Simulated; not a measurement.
# Dielectric response of AlP (110) films, part 3 of 5

How well do thin zincblende AlP (110) films screen a perpendicular field?

Plane-wave DFT, PBE, built-in PAW (the session's first sound run).

So far, distance between the outer atoms (Å): step 6 (response with the atoms held, 10 atoms, units 5) 8.21.

### Step 10. Relaxing the film, 16 atoms, units 8

This step: plane-wave DFT, PBE, built-in PAW.

System of this step: AlP (110), 8 units. The cell holds 16 atoms: 8 Al and 8 P. Its edges and angles: a = 3.861 Å, b = 5.460 Å, c = 31.513 Å, α = 90.0°, β = 90.0°, γ = 90.0°. It derives from AlP (zincblende AlP). Vacuum lies along c.

The next thickness, treated alike, so that differences show the interior and the faces cancel.

input.yaml reads:

```yaml
crystal:
  lattice:
    - [3.86080303, 0.0, 0.0]
    - [0.0, 5.46, 0.0]
    - [0.0, 0.0, 31.5128105885]
  atoms:
    - { symbol: Al, position: [0.5, 0.5, 0.2855981371] }
    - { symbol: P, position: [0.0, 0.75, 0.2855981371] }
    - { symbol: Al, position: [0.0, 0.0, 0.3468558122] }
    - { symbol: P, position: [0.5, 0.25, 0.3468558122] }
    - { symbol: Al, position: [0.5, 0.5, 0.4081134873] }
    - { symbol: P, position: [0.0, 0.75, 0.4081134873] }
    - { symbol: Al, position: [0.0, 0.0, 0.4693711624] }
    - { symbol: P, position: [0.5, 0.25, 0.4693711624] }
    - { symbol: Al, position: [0.5, 0.5, 0.5306288376] }
    - { symbol: P, position: [0.0, 0.75, 0.5306288376] }
    - { symbol: Al, position: [0.0, 0.0, 0.5918865127] }
    - { symbol: P, position: [0.5, 0.25, 0.5918865127] }
    - { symbol: Al, position: [0.5, 0.5, 0.6531441878] }
    - { symbol: P, position: [0.0, 0.75, 0.6531441878] }
    - { symbol: Al, position: [0.0, 0.0, 0.7144018629] }
    - { symbol: P, position: [0.5, 0.25, 0.7144018629] }
kpoints:
  mp_grid: { grid: [8, 6, 1] }
hamiltonian:
  xc: pbe
scf:
  occupations: { method: fixed }
  convergence: { dr2_threshold: 1.0e-09 }
efield:
  axis: 3
  dipole_correction: true
  ramp_position: 0.97
  ramp_width: 0.06
relax:
  f_tol: 0.003
  max_steps: 100
output:
  write_potential: true
  write_density: true
  volumetric_format: npy
```

Launch:

```sh
$ dft run input.yaml --threads 4 --pin off --max-ram 12288MiB --backend cpu --events-out ev --progress --plain --runs-dir out
```

Numbers of over 12 decimals in the logs are rounded to 6 here.

The log of the run:

```text
[...]
Crystal: 16 atoms, lattice volume = 664.290 Å³
Basis set: ecut = 420 eV, 13011 PW (Γ), exchange–correlation on 54×80×432 points (8 copies of the dense FFT grid, shifted against one another)
Bands: 48, of which v1, the nominal top of the filled ones, is band 32 counted from 1 (31 counted from 0)
Symmetry: 2 space group operations
[...]
- { symbol: Al, position: [0.5, 0.486766, 0.531721] }
    - { symbol: P, position: [0.0, 0.739011, 0.530497] }
    - { symbol: Al, position: [0.0, -0.012418, 0.592278] }
    - { symbol: P, position: [0.5, 0.241892, 0.594202] }
    - { symbol: Al, position: [0.5, 0.482981, 0.658317] }
    - { symbol: P, position: [0.0, 0.735935, 0.654546] }
    - { symbol: Al, position: [0.0, 0.060443, 0.703063] }
    - { symbol: P, position: [0.5, 0.265391, 0.723651] }
[key lines of the parts left out:]
SCF converged after 8 iterations
Free energy (F): -10353.156031 eV
Fermi energy:    -0.372498 eV
Dipole field:    D = -0.000001 V/Å  (p = -0.000003 e·Å, saw-weighted, corrected)
Work function:   Φ+ = 5.6444 eV   Φ− = 5.6444 eV
```

The job ended after 86 s (4 threads of Arm Neoverse V2, shared host; peak memory 1.3 GiB; 5.6 min of CPU time).

The steps of the relaxation:

```tsv
step	energy less that of the first step (eV)	largest force component (eV/Å)
1	0.0000	1.3867
2	-0.9300	0.8733
3	-1.3197	0.2355
4	-1.3727	0.0832
5	-1.3751	0.0428
6	-1.3755	0.0030
```

Forces are held to the 2 operations that the run works with; a distortion that breaks them can't arise in this run.

The atoms that moved most (Å):

```tsv
atom	dx	dy	dz	length
Al1	0.000	0.330	0.357	0.486
Al15	0.000	0.330	-0.357	0.486
P2	0.000	0.084	-0.291	0.303
P16	0.000	0.084	0.291	0.303
Al13	0.000	-0.093	0.163	0.188
Al3	0.000	-0.093	-0.163	0.188
P14	0.000	-0.077	0.044	0.089
P4	0.000	-0.077	-0.044	0.089
```

The relaxation took 6 steps and lowered the energy by 1.4 eV; the largest force on the free atoms ends at 0.0030 eV/Å.

The gap is 1.19 eV, with the valence edge 5.64 eV and the conduction edge 4.45 eV under the upper vacuum level.

### Step 11. The relaxed film, single point, 16 atoms, units 8

The next thickness, treated alike, so that differences show the interior and the faces cancel.

input.yaml reads:

```yaml
crystal:
  lattice:
    - [3.86080303, 0.0, 0.0]
    - [0.0, 5.46, 0.0]
    - [0.0, 0.0, 31.5128105885]
  atoms:
    - { symbol: Al, position: [0.5, 0.5604427834, 0.2969368717] }
    - { symbol: P, position: [0.0, 0.7653909026, 0.2763494594] }
    - { symbol: Al, position: [0.0, -0.0170191639, 0.3416829912] }
    - { symbol: P, position: [0.5, 0.2359347713, 0.3454537261] }
    - { symbol: Al, position: [0.5, 0.4875823025, 0.407722444] }
    - { symbol: P, position: [0.0, 0.7418922747, 0.4057977459] }
    - { symbol: Al, position: [0.0, -0.0132341567, 0.4682791211] }
    - { symbol: P, position: [0.5, 0.2390105794, 0.4695025682] }
    - { symbol: Al, position: [0.5, 0.4867658248, 0.5317208744] }
    - { symbol: P, position: [0.0, 0.7390105615, 0.5304974392] }
    - { symbol: Al, position: [0.0, -0.0124177547, 0.5922775527] }
    - { symbol: P, position: [0.5, 0.2418922218, 0.5942022631] }
    - { symbol: Al, position: [0.5, 0.4829807476, 0.6583170029] }
    - { symbol: P, position: [0.0, 0.7359346679, 0.6545462817] }
    - { symbol: Al, position: [0.0, 0.06044267, 0.7030631216] }
    - { symbol: P, position: [0.5, 0.2653907679, 0.7236505367] }
kpoints:
  mp_grid: { grid: [8, 6, 1] }
hamiltonian:
  xc: pbe
scf:
  occupations: { method: fixed }
  convergence: { dr2_threshold: 1.0e-09 }
efield:
  axis: 3
  dipole_correction: true
  ramp_position: 0.97
  ramp_width: 0.06
output:
  eigenvalues: true
  write_potential: true
  write_density: true
  volumetric_format: npy
  elf: true
```

The log of the run:

```text
[...]
Crystal: 16 atoms, lattice volume = 664.290 Å³
Basis set: ecut = 420 eV, 13011 PW (Γ)
Bands: 48, of which v1, the nominal top of the filled ones, is band 32 counted from 1 (31 counted from 0)
Symmetry: 2 space group operations
k-points: 20 of 48 (time reversal used)
[...]
k-point 1: bands = [... 28 lower, -0.7042, -0.6147, -0.5787, -0.5675, 1.4845, 1.8259, 2.3136, 2.3897, ... 12 higher]
  k-point 2: bands = [... 28 lower, -0.9740, -0.9637, -0.7763, -0.6986, 1.8768, 2.1459, 2.5454, 2.5940, ... 12 higher]
  k-point 19: bands = [... 28 lower, -1.2297, -1.2297, -0.7867, -0.7867, 1.8403, 1.8404, 2.9094, 2.9094, ... 12 higher]
[key lines of the parts left out:]
SCF converged after 10 iterations
Free energy (F): -10353.156094 eV
Fermi energy:    -0.372487 eV
Dipole field:    D = 0.000007 V/Å  (p = 0.000026 e·Å, saw-weighted, corrected)
Work function:   Φ+ = 5.6443 eV   Φ− = 5.6445 eV
```

The job ended after 23 s (4 threads; peak memory 1.4 GiB).

The gap is 1.19 eV, with the valence edge 5.64 eV and the conduction edge 4.45 eV under the upper vacuum level.

### Step 12. Atoms held, 16 atoms, units 8, field 0.05 V/Å

Edit input.yaml of step 11 so:

```diff
@@ -28,3 +28,3 @@
   occupations: { method: fixed }
-  convergence: { dr2_threshold: 1.0e-09 }
+  convergence: { dr2_threshold: 1.0e-10 }
 efield:
@@ -34,4 +34,4 @@
   ramp_width: 0.06
+  amplitude: 0.05
 output:
-  eigenvalues: true
   write_potential: true
@@ -39,2 +39 @@
   volumetric_format: npy
-  elf: true
```

The log of the run:

```text
[...]
Crystal: 16 atoms, lattice volume = 664.290 Å³
Basis set: ecut = 420 eV, 13011 PW (Γ)
Bands: 48, of which v1, the nominal top of the filled ones, is band 32 counted from 1 (31 counted from 0)
Symmetry: 2 space group operations
k-points: 20 of 48 (time reversal used)
[...]
k-point 0: bands = [... 28 lower, -0.6365, -0.5223, -0.4632, -0.3688, 1.3292, 1.6772, 2.1630, 2.2563, ... 12 higher]
  k-point 1: bands = [... 28 lower, -0.7058, -0.6205, -0.5706, -0.5647, 1.4828, 1.8267, 2.3107, 2.3894, ... 12 higher]
  k-point 2: bands = [... 28 lower, -0.9852, -0.9448, -0.7851, -0.6896, 1.8743, 2.1475, 2.5320, 2.6053, ... 12 higher]
  k-point 19: bands = [... 28 lower, -1.2480, -1.2100, -0.8193, -0.7541, 1.8076, 1.8726, 2.9066, 2.9109, ... 12 higher]
[key lines of the parts left out:]
SCF converged after 14 iterations
Free energy (F): -10353.158216 eV
Fermi energy:    -0.368841 eV
Dipole field:    D = 0.023119 V/Å  (p = 0.084872 e·Å, saw-weighted, corrected)
```

Run time: 26 s. Hardware: 4 threads; peak memory 1.4 GiB; 1.7 min of CPU time.

The dipole is 0.0849 e·Å, and the gap on the mesh 1.158 eV.

### Step 13. Single point, 16 atoms, units 8, field -0.05 V/Å

Edit input.yaml of step 12 so:

```diff
@@ -34,3 +34,3 @@
   ramp_width: 0.06
-  amplitude: 0.05
+  amplitude: -0.05
 output:
```

The log of the run:

```text
[...]
Crystal: 16 atoms, lattice volume = 664.290 Å³
Basis set: ecut = 420 eV, 13011 PW (Γ)
Bands: 48, of which v1, the nominal top of the filled ones, is band 32 counted from 1 (31 counted from 0)
Symmetry: 2 space group operations
k-points: 20 of 48 (time reversal used)
[...]
k-point 0: bands = [... 28 lower, -0.6365, -0.5223, -0.4632, -0.3688, 1.3292, 1.6772, 2.1630, 2.2563, ... 12 higher]
  k-point 1: bands = [... 28 lower, -0.7058, -0.6205, -0.5706, -0.5647, 1.4828, 1.8267, 2.3107, 2.3894, ... 12 higher]
  k-point 2: bands = [... 28 lower, -0.9852, -0.9448, -0.7851, -0.6896, 1.8743, 2.1475, 2.5320, 2.6053, ... 12 higher]
  k-point 19: bands = [... 28 lower, -1.2480, -1.2100, -0.8193, -0.7540, 1.8076, 1.8726, 2.9066, 2.9109, ... 12 higher]
[key lines of the parts left out:]
SCF converged after 14 iterations
Free energy (F): -10353.158216 eV
Fermi energy:    -0.368839 eV
Dipole field:    D = -0.023118 V/Å  (p = -0.084869 e·Å, saw-weighted, corrected)
```

The job ended after 26 s (4 threads; peak memory 1.4 GiB; 1.7 min of CPU time).

The dipole is -0.0849 e·Å, and the gap on the mesh 1.158 eV.

### Step 14. Response with the atoms held, 16 atoms, units 8

This step: plane-wave DFT, PBE, built-in PAW; response to a field along the normal, atoms held.

Local field over the applied field, running mean. From the potentials at -0.05 and 0.05 V/Å; running mean over 1.93 Å, taken twice. Local field over applied field against z:

z (Å), local field over applied field and a bar:
```
      4.0      0.999 ##############################
      4.5      0.997 ##############################
      5.0      0.991 ##############################
      5.5      0.975 #############################
      6.0      0.937 ############################
      6.5      0.864 ##########################
      7.0      0.748 ######################
      7.5      0.595 #################
      8.0      0.428 ###########
      8.5      0.279 ######
      9.0      0.172 ###
      9.5      0.113 #
     10.0      0.096 
     10.5      0.100 
     11.0      0.109 
     11.5      0.114 #
     12.0      0.114 #
     12.5      0.113 #
     13.0      0.113 #
     13.5      0.114 #
     14.0      0.116 #
     14.5      0.118 #
     15.0      0.119 #
     15.5      0.120 #
     16.0      0.120 #
     16.5      0.119 #
     17.0      0.118 #
     17.5      0.116 #
     18.0      0.114 #
     18.5      0.113 #
     19.0      0.113 #
     19.5      0.114 #
     20.0      0.114 #
     20.5      0.109 
     21.0      0.100 
     21.5      0.095 
     22.0      0.112 #
     22.5      0.169 ##
     23.0      0.276 ######
     23.5      0.424 ###########
     24.0      0.591 ################
     24.5      0.744 ######################
     25.0      0.861 #########################
     25.5      0.936 ############################
     26.0      0.974 #############################
     26.5      0.990 ##############################
     27.0      0.997 ##############################
```

The induced dipole is that of a conductor 14.57 Å thick.

### Step 15. Relaxing the film, 24 atoms, units 12

This step: plane-wave DFT, PBE, built-in PAW.

System of this step: AlP (110), 12 units. The cell holds 24 atoms: 12 Al and 12 P. Cell: a = 3.861 Å, b = 5.460 Å, c = 39.234 Å, α = 90.0°, β = 90.0°, γ = 90.0°. It derives from AlP (zincblende AlP). Vacuum lies along c.

The next thickness, treated alike, so that differences show the interior and the faces cancel.

input.yaml reads:

```yaml
crystal:
  lattice:
    - [3.86080303, 0.0, 0.0]
    - [0.0, 5.46, 0.0]
    - [0.0, 0.0, 39.234416639]
  atoms:
    - { symbol: Al, position: [0.5, 0.5, 0.2293904376] }
    - { symbol: P, position: [0.0, 0.75, 0.2293904376] }
    - { symbol: Al, position: [0.0, 0.0, 0.2785921762] }
    - { symbol: P, position: [0.5, 0.25, 0.2785921762] }
    - { symbol: Al, position: [0.5, 0.5, 0.3277939148] }
    - { symbol: P, position: [0.0, 0.75, 0.3277939148] }
    - { symbol: Al, position: [0.0, 0.0, 0.3769956534] }
    - { symbol: P, position: [0.5, 0.25, 0.3769956534] }
    - { symbol: Al, position: [0.5, 0.5, 0.4261973921] }
    - { symbol: P, position: [0.0, 0.75, 0.4261973921] }
    - { symbol: Al, position: [0.0, 0.0, 0.4753991307] }
    - { symbol: P, position: [0.5, 0.25, 0.4753991307] }
    - { symbol: Al, position: [0.5, 0.5, 0.5246008693] }
    - { symbol: P, position: [0.0, 0.75, 0.5246008693] }
    - { symbol: Al, position: [0.0, 0.0, 0.5738026079] }
    - { symbol: P, position: [0.5, 0.25, 0.5738026079] }
    - { symbol: Al, position: [0.5, 0.5, 0.6230043466] }
    - { symbol: P, position: [0.0, 0.75, 0.6230043466] }
    - { symbol: Al, position: [0.0, 0.0, 0.6722060852] }
    - { symbol: P, position: [0.5, 0.25, 0.6722060852] }
    - { symbol: Al, position: [0.5, 0.5, 0.7214078238] }
    - { symbol: P, position: [0.0, 0.75, 0.7214078238] }
    - { symbol: Al, position: [0.0, 0.0, 0.7706095624] }
    - { symbol: P, position: [0.5, 0.25, 0.7706095624] }
kpoints:
  mp_grid: { grid: [8, 6, 1] }
hamiltonian:
  xc: pbe
scf:
  occupations: { method: fixed }
  convergence: { dr2_threshold: 1.0e-09 }
efield:
  axis: 3
  dipole_correction: true
  ramp_position: 0.97
  ramp_width: 0.06
relax:
  f_tol: 0.003
  max_steps: 100
output:
  write_potential: true
  write_density: true
  volumetric_format: npy
```

The log of the run:

```text
[...]
Crystal: 24 atoms, lattice volume = 827.061 Å³
Basis set: ecut = 420 eV, 16189 PW (Γ), exchange–correlation on 54×80×540 points (8 copies of the dense FFT grid, shifted against one another)
Bands: 72, of which v1, the nominal top of the filled ones, is band 48 counted from 1 (47 counted from 0)
Symmetry: 2 space group operations
[...]
- { symbol: Al, position: [0.5, 0.490285, 0.625142] }
    - { symbol: P, position: [0.0, 0.742648, 0.624436] }
    - { symbol: Al, position: [0.0, -0.00854468, 0.674011] }
    - { symbol: P, position: [0.5, 0.245839, 0.675415] }
    - { symbol: Al, position: [0.5, 0.486725, 0.726938] }
    - { symbol: P, position: [0.0, 0.739690, 0.724000] }
    - { symbol: Al, position: [0.0, 0.064207, 0.762935] }
    - { symbol: P, position: [0.5, 0.269274, 0.779418] }
[key lines of the parts left out:]
SCF converged after 6 iterations
Free energy (F): -15530.917812 eV
Fermi energy:    0.710190 eV
Dipole field:    D = -0.000001 V/Å  (p = -0.000005 e·Å, saw-weighted, corrected)
Work function:   Φ+ = 5.6364 eV   Φ− = 5.6364 eV
```

It took 3.3 min on 4 threads; peak memory 1.9 GiB.

The steps of the relaxation:

```tsv
step	energy less that of the first step (eV)	largest force component (eV/Å)
1	0.0000	1.3850
2	-0.9317	0.8742
3	-1.3262	0.2347
4	-1.3912	0.0852
5	-1.3932	0.0437
6	-1.3936	0.0075
7	-1.3936	0.0010
```

The run keeps the 2 symmetry operations that it works with, so distortions that break them were not tested.

The atoms that moved most (Å):

```tsv
atom	dx	dy	dz	length
Al1	0.000	0.351	0.301	0.462
Al23	0.000	0.351	-0.301	0.462
P2	0.000	0.105	-0.346	0.361
P24	0.000	0.105	0.346	0.361
Al3	0.000	-0.072	-0.217	0.229
Al21	0.000	-0.072	0.217	0.229
P20	0.000	-0.023	0.126	0.128
P6	0.000	-0.023	-0.126	0.128
```

Running mean over 1.93 Å of the planar mean; the ramp of the sawtooth is left out. Electron's electrostatic potential energy less the highest filled level against z:

```tsv
z (Å)	electron's electrostatic potential energy less the highest filled level (eV)
4	5.64
6	5.60
8	0.913
10	-3.14
12	-2.72
14	-2.72
16	-2.78
18	-2.77
20	-2.78
22	-2.78
24	-2.80
26	-2.75
28	-2.95
30	-2.56
32	4.45
34	5.63
```

The relaxation took 7 steps and lowered the energy by 1.4 eV; the largest force on the free atoms ends at 0.0010 eV/Å.

The gap is 1.18 eV, with the valence edge 5.64 eV and the conduction edge 4.46 eV under the upper vacuum level.

### Step 16. The series together

Times are for 4 threads of Arm Neoverse V2, shared host. The runs compared:

```tsv
no.	units	gap by band count (eV)	ionisation energy, upper face (eV)	electron affinity, upper face (eV)	time	memory (GiB)
1	5	0.9875	5.649	4.662	42 s	0.88
2	8	1.190	5.644	4.454	86 s	1.3
3	12	1.176	5.636	4.461	3.3 min	1.9
```

The runs together. The valence density, planar mean by z:

```tsv
z (Å)	5 (e/Å³)	8 (e/Å³)	12 (e/Å³)
4.5	6.4e-6	7.4e-6	8.7e-6
5.0	2.6e-5	3.0e-5	3.5e-5
5.5	1.1e-4	1.3e-4	1.5e-4
6.0	4.4e-4	5.1e-4	6.0e-4
6.5	0.00185	0.00212	0.00251
7.0	0.00750	0.00858	0.0101
7.5	0.0306	0.0348	0.0401
8.0	0.0978	0.106	0.116
8.5	0.165	0.167	0.171
9.0	0.192	0.193	0.194
9.5	0.184	0.181	0.179
10.0	0.186	0.187	0.191
10.5	0.211	0.210	0.210
11.0	0.202	0.202	0.201
11.5	0.196	0.196	0.194
12.0	0.183	0.189	0.191
12.5	0.197	0.198	0.197
13.0	0.195	0.196	0.197
13.5	0.192	0.188	0.186
14.0	0.185	0.184	0.188
14.5	0.201	0.198	0.197
15.0	0.207	0.197	0.198
15.5	0.202	0.193	0.190
16.0	0.176	0.192	0.193
16.5	0.194	0.198	0.197
17.0	0.179	0.198	0.199
17.5	0.135	0.186	0.186
18.0	0.0532	0.188	0.194
18.5	0.0143	0.197	0.196
19.0	0.00341	0.198	0.199
19.5	8.4e-4	0.190	0.186
20.0	2.0e-4	0.196	0.196
20.5	4.9e-5	0.202	0.196
21.0	1.2e-5	0.211	0.199
21.5	2.9e-6	0.188	0.184
22.0	6.9e-7	0.180	0.196
22.5	0	0.193	0.196
23.0	0	0.168	0.199
23.5	0	0.108	0.185
24.0	0	0.0359	0.199
24.5	0	0.00925	0.196
25.0	0	0.00220	0.197
25.5	0	5.4e-4	0.180
```

(Part 3 of 5 ends here.)

[Logs are printed without paths, hosts, clocks, repeated set-up lines and the standing remarks that a program may print on its own settings, such as how far it seeks lower states.]

[Hosts, paths, dates, database ids (printed as entryN), source tags and the programs' standing remarks are cut or masked in the printed files.]

[Maps of the electrostatic potential energy from the program leave out the sawtooth potential of an applied field or a dipole correction, so their vacuum need not be flat; planar profiles and work functions include it.]
